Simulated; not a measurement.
# Cr(110) / 4.5 Å / 3 layers V(110) / 5.5 Å / Cr(110) under bias, part 2 of 2

Does scattering inside the middle film matter for Cr(110) / 4.5 Å / 3 layers V(110) / 5.5 Å / Cr(110)?

unnamed code; plane-wave DFT, PBE, PAW files; density and current solved under bias between two reservoirs (Landauer), atoms on ideal sites; PAW set soft_1.

So far. Step 2 (With a voltage probe of 100 meV): The biased cycles converged, and the potential of a lead differs from one period to the next by at most 60 meV, more than the few hundredths of an eV wanted.

### Step 3. Coherent transport alone

The probe is taken away, which leaves coherent transport: elastic scattering and the film's resonances stay, the loss of phase and energy in the film goes, and states bound in the film are filled by rule, by the side they lie on.

The input, input.yaml:

```yaml
crystal:
  lattice:
    - [1.44195, -2.0392252463, 0.0]
    - [1.44195, 2.0392252463, 0.0]
    - [0.0, 0.0, 73.5744790611]
  atoms:
    - { symbol: Cr, position: [0.0, 0.0, 0.0951416862] }
    - { symbol: Cr, position: [0.5, 0.5, 0.1228581617] }
    - { symbol: Cr, position: [0.0, 0.0, 0.1505746372] }
    - { symbol: Cr, position: [0.5, 0.5, 0.1782911127] }
    - { symbol: Cr, position: [0.0, 0.0, 0.2060075882] }
    - { symbol: Cr, position: [0.5, 0.5, 0.2337240637] }
    - { symbol: Cr, position: [0.0, 0.0, 0.2614405392] }
    - { symbol: Cr, position: [0.5, 0.5, 0.2891570147] }
    - { symbol: Cr, position: [0.0, 0.0, 0.3168734902] }
    - { symbol: Cr, position: [0.5, 0.5, 0.3445899657] }
    - { symbol: Cr, position: [0.0, 0.0, 0.3723064412] }
    - { symbol: Cr, position: [0.5, 0.5, 0.4000229167] }
    - { symbol: V, position: [0.0, 0.0, 0.4611854293] }
    - { symbol: V, position: [0.5, 0.5, 0.4932041653] }
    - { symbol: V, position: [0.0, 0.0, 0.5252229013] }
    - { symbol: Cr, position: [0.5, 0.5, 0.5999770833] }
    - { symbol: Cr, position: [0.0, 0.0, 0.6276935588] }
    - { symbol: Cr, position: [0.5, 0.5, 0.6554100343] }
    - { symbol: Cr, position: [0.0, 0.0, 0.6831265098] }
    - { symbol: Cr, position: [0.5, 0.5, 0.7108429853] }
    - { symbol: Cr, position: [0.0, 0.0, 0.7385594608] }
    - { symbol: Cr, position: [0.5, 0.5, 0.7662759363] }
    - { symbol: Cr, position: [0.0, 0.0, 0.7939924118] }
    - { symbol: Cr, position: [0.5, 0.5, 0.8217088873] }
    - { symbol: Cr, position: [0.0, 0.0, 0.8494253628] }
    - { symbol: Cr, position: [0.5, 0.5, 0.8771418383] }
    - { symbol: Cr, position: [0.0, 0.0, 0.9048583138] }
kpoints:
  mp_grid: { grid: [8, 8, 1] }
hamiltonian:
  xc: pbe
  pseudopotentials: { kind: paw, paw: { folder: soft_1 } }
scf:
  occupations: { method: fermi_dirac, width: 0.1 }
  max_iter: 80
output:
  current_voltage:
    leads: [[5, 7], [20, 22]]
    bias: [0.5]
    kmesh: [16, 16]
    de: 0.036
    electrode_ends: [11, 15]
  write_potential: true
  write_density: true
  volumetric_format: npy
```

Started as:

```bash
> dft run input.yaml --threads 4 --pin off --max-ram 15360MiB --backend cpu --events-out ev --progress --plain --runs-dir out
```

Numbers of over 12 decimals in the logs are rounded to 6 here.

The program printed:

```text
[...]
Crystal: 27 atoms, lattice volume = 432.686 Å³
Basis set: ecut = 420 eV, 8395 PW (Γ)
Bands: 225, of which v1, the nominal top of the filled ones, is band 188 counted from 1 (187 counted from 0)
Symmetry: 4 space group operations
[...]
k-points: 21 of 64
[...]
SCF iter   1: F=—  HF=-89853.281909 eV  |F-HF|=—  |Δ(HF+E_count)|=         —  Δρ=2.81e-1  dr2=8.87e3  ethr=3.10e-3  ⟨swp⟩=8.6  Hψ=20881  notcnv=0
[...]
SCF iter  16: F=-89796.285929 eV  HF=-89796.285929 eV  |F-HF|=8.66e-9  |Δ(HF+E_count)|=   1.20e-8  Δρ=6.06e-7  dr2=1.05e-8  ethr=2.67e-11  ⟨swp⟩=10.3  Hψ=17356  notcnv=0
SCF 1 converged in 16 iterations: F = -89796.285929 eV  dr2 = 1.05e-8
[...]
bias +0 V, iteration  1: dr2 3.39e-2 eV, mean Fermi level 12.8606 eV
bias +0 V, iteration  2: dr2 7.26e-3 eV, mean Fermi level 12.8673 eV
bias +0 V, iteration  3: dr2 5.84e-4 eV, mean Fermi level 12.8635 eV
bias +0 V, iteration  4: dr2 7.43e-5 eV, mean Fermi level 12.8638 eV
bias +0 V, iteration  5: dr2 8.47e-6 eV, mean Fermi level 12.8639 eV
bias +0 V, iteration  6: dr2 7.70e-7 eV, mean Fermi level 12.8640 eV
bias +0 V, iteration  7: dr2 1.10e-7 eV, mean Fermi level 12.8641 eV
bias +0 V, iteration  8: dr2 1.05e-8 eV, mean Fermi level 12.8641 eV
bias +0.5 V, iteration  1: dr2 9.60e2 eV, mean Fermi level 12.8232 eV
bias +0.5 V, iteration  2: dr2 1.68e2 eV, mean Fermi level 12.8563 eV
bias +0.5 V, iteration  3: dr2 5.23e0 eV, mean Fermi level 12.8375 eV
bias +0.5 V, iteration  4: dr2 2.04e-1 eV, mean Fermi level 12.8603 eV
bias +0.5 V, iteration  5: dr2 6.78e-3 eV, mean Fermi level 12.8575 eV
bias +0.5 V, iteration  6: dr2 4.79e-3 eV, mean Fermi level 12.8576 eV
bias +0.5 V, iteration  7: dr2 3.44e-3 eV, mean Fermi level 12.8580 eV
bias +0.5 V, iteration  8: dr2 1.47e-3 eV, mean Fermi level 12.8579 eV
bias +0.5 V, iteration  9: dr2 9.36e-5 eV, mean Fermi level 12.8577 eV
bias +0.5 V, iteration 10: dr2 2.00e-4 eV, mean Fermi level 12.8576 eV
bias +0.5 V, iteration 11: dr2 3.15e-4 eV, mean Fermi level 12.8575 eV
bias +0.5 V, iteration 12: dr2 7.80e-5 eV, mean Fermi level 12.8576 eV
bias +0.5 V, iteration 13: dr2 1.29e-5 eV, mean Fermi level 12.8576 eV
bias +0.5 V, iteration 14: dr2 2.26e-6 eV, mean Fermi level 12.8576 eV
bias +0.5 V, iteration 15: dr2 1.01e-6 eV, mean Fermi level 12.8576 eV
bias +0.5 V, iteration 16: dr2 1.11e-7 eV, mean Fermi level 12.8576 eV
bias +0.5 V, iteration 17: dr2 4.70e-9 eV, mean Fermi level 12.8576 eV
transmission: 335 of 3285 steps passed
transmission: 658 of 3285 steps passed
[...]
transmission: 3285 of 3285 steps passed
[...]
SCF converged after 16 iterations
Free energy (F): -89796.285929 eV
[...]
Internal energy: -89795.478232 eV  (E = F + TS)
E sigma→0 (E₀):  -89795.882080 eV
Entropy (-TS):   -0.807696 eV (-29.915 meV/atom)
Fermi energy:    12.859044 eV
[...]
--- Band table (eV; the first three rows and the last of 21) ---
  k-point 0: bands = [... 184 lower, 12.2612, 12.3724, 12.4205, 12.4218, 12.4576, 12.5131, 12.7152, 12.7161, ... 70 higher]
  k-point 1: bands = [... 184 lower, 12.3113, 12.3151, 12.3398, 12.4183, 12.4517, 12.4985, 12.4990, 12.5954, ... 70 higher]
  k-point 2: bands = [... 184 lower, 11.9196, 12.1983, 12.3262, 12.3739, 12.5335, 13.2406, 13.2459, 13.2461, ... 70 higher]
  k-point 20: bands = [... 184 lower, 13.4440, 13.6193, 13.6194, 13.7654, 13.7655, 13.7786, 13.8247, 13.8270, ... 70 higher]
--- Current–voltage curve ---
[...]
electrodes : end at 29.43 and 44.14 Å
  density    : 503 bands, filled at a thermal energy of 1.000e-1 eV; current at 300 K
[...]
At 0 V the conductance is 3.8493e-6 S, 6.5454e13 S/m².
  At 0.5 V, more electrons lie in bound states, which couple to no lead and are filled by their side, than have moved since 0 V: before a thin film that holds them the field can be low. See output.current_voltage.electrode_ends.
```

Run time: 28 min. Hardware: 4 threads of Arm Neoverse V1, shared host; peak memory 7 GiB; 1.8 h of CPU time.

Numbers from this step:

* conductance at 0 V: 6.55e13 S/m²
* conductance at 0 V per cell: 0.04968 G₀
* current at 0.5 V: 9.09e-7 A
* voltage drop at 0.5 V: 0.4840 V
* I/V at the lowest positive bias, per cell: 0.02347 G₀

Cell area 5.881 Å². The current through one cell, I by bias:

```
bias (V)  current through one cell, I (μA)
   0.000                                 0
   0.500                             0.909
```

Curves for up to five of the biases; the window between the two Fermi levels is ±V/2. Transmission per spin, zone mean against energy, zero at the mean Fermi level; read off at these points:

```
energy (eV)     0 V   0.5 V
     -0.540       -  0.0483
     -0.504       -  0.0575
     -0.468       -  0.0358
     -0.432       -  0.0187
     -0.396       -  0.0216
     -0.360       -  0.0284
     -0.324       -  0.0242
     -0.288  0.0343  0.0273
     -0.252  0.0319  0.0233
     -0.216  0.0342  0.0206
     -0.180  0.0264  0.0246
     -0.144  0.0275  0.0197
     -0.108  0.0331  0.0191
     -0.072  0.0315  0.0204
     -0.036  0.0468  0.0174
      0.000  0.0495  0.0196
      0.036  0.0580  0.0258
      0.072  0.0542  0.0245
      0.108  0.0372  0.0270
      0.144  0.0279  0.0272
      0.180  0.0237  0.0231
      0.216  0.0201  0.0346
      0.252  0.0278  0.0245
      0.288  0.0300  0.0220
      0.324       -  0.0277
      0.360       -  0.0248
      0.396       -  0.0217
      0.432       -  0.0196
      0.468       -  0.0219
      0.504       -  0.0191
      0.540       -  0.0171
```

Open channels of the leads at 0 V, zone mean against energy, zero at the Fermi level:

```
energy (eV)  channels left  channels right
     -0.288          0.875           0.875
     -0.252          0.797           0.797
     -0.216          0.797           0.797
     -0.180          0.781           0.781
     -0.144          0.797           0.797
     -0.108          0.719           0.734
     -0.072          0.672           0.688
     -0.036          0.812           0.812
      0.000          0.844           0.844
      0.036          0.891           0.891
      0.072          0.883           0.883
      0.108          0.891           0.891
      0.144          0.883           0.883
      0.180          0.977           0.977
      0.216          0.961           0.961
      0.252          0.977           0.977
      0.288           1.09            1.09
```

Table of Hartree potential energy less that at 0 V, planar mean, 0.5 V by z:

```
z (Å)  Hartree potential energy less that at 0 V, planar mean, 0.5 V (eV)
    0                                                            -0.00857
    2                                                              0.0904
    4                                                               0.188
    6                                                               0.247
    8                                                               0.244
   10                                                               0.243
   12                                                               0.242
   14                                                               0.241
   16                                                               0.239
   18                                                               0.236
   20                                                               0.234
   22                                                               0.234
   24                                                               0.232
   26                                                               0.230
   28                                                               0.227
   30                                                               0.230
   32                                                               0.158
   34                                                               0.122
   36                                                              0.0626
   38                                                              0.0760
   40                                                              -0.115
   42                                                              -0.198
   44                                                              -0.253
   46                                                              -0.247
   48                                                              -0.249
   50                                                              -0.250
   52                                                              -0.250
   54                                                              -0.249
   56                                                              -0.251
   58                                                              -0.253
   60                                                              -0.255
   62                                                              -0.256
   64                                                              -0.256
   66                                                              -0.256
   68                                                              -0.257
   70                                                              -0.184
   72                                                             -0.0864
```

The conductance at 0 V is 6.5e13 S/m², 29 % under the 9.2e13 S/m² of the last finished run.

### Step 4. Results

```yaml
conductance_at_0_v_with_the_probe: 9.2e13 S/m²
current_density_at_0p5_v_with_the_probe: 3.48e13 A/m²
voltage_drop_at_0p5_v_with_the_probe: 0.472 V
```

What this shows: With the voltage probe the junction passes 3.5e13 A/m² at 0.5 V and has a conductance of 9.2e13 S/m² at 0 V. With 0.070 G0 per surface cell the junction lies between tunnelling and contact. 94.4 % of the bias falls between the cuts in the two leads at 0.5 V, the rest at the reservoirs. The conductance at 0 V is 1.3 times I/V at 0.5 V: with the probe the transmission lists the coherent part alone, so this isn't traced here. The leads' potential fails to repeat by up to 60 meV, more than the few hundredths of an eV wanted. On every other k-point the current with the probe differs by up to 9.6 % (at 0.5 V), a sign, though no proof, that the mesh serves. On every other k-point the current without the probe differs by up to 29 % (at 0.5 V), so the mesh isn't converged. With the voltage probe the current at 0.5 V is 2.25 times that of coherent transport alone; a probe lets electrons enter the film and leave at another wavevector and energy, and it also changes the film's filling under bias. The runs have no spin polarisation, although Cr can order magnetically, which would change the channels. V(110) is compressed by 4.7 % in plane to fit Cr(110), at its own atomic volume.

[Logs are printed without paths, hosts, clocks, repeated set-up lines and the standing remarks that a program may print on its own settings, such as how far it seeks lower states.]

[Hosts, paths, dates, database ids (printed as entryN), source tags and the programs' standing remarks are cut or masked in the printed files.]
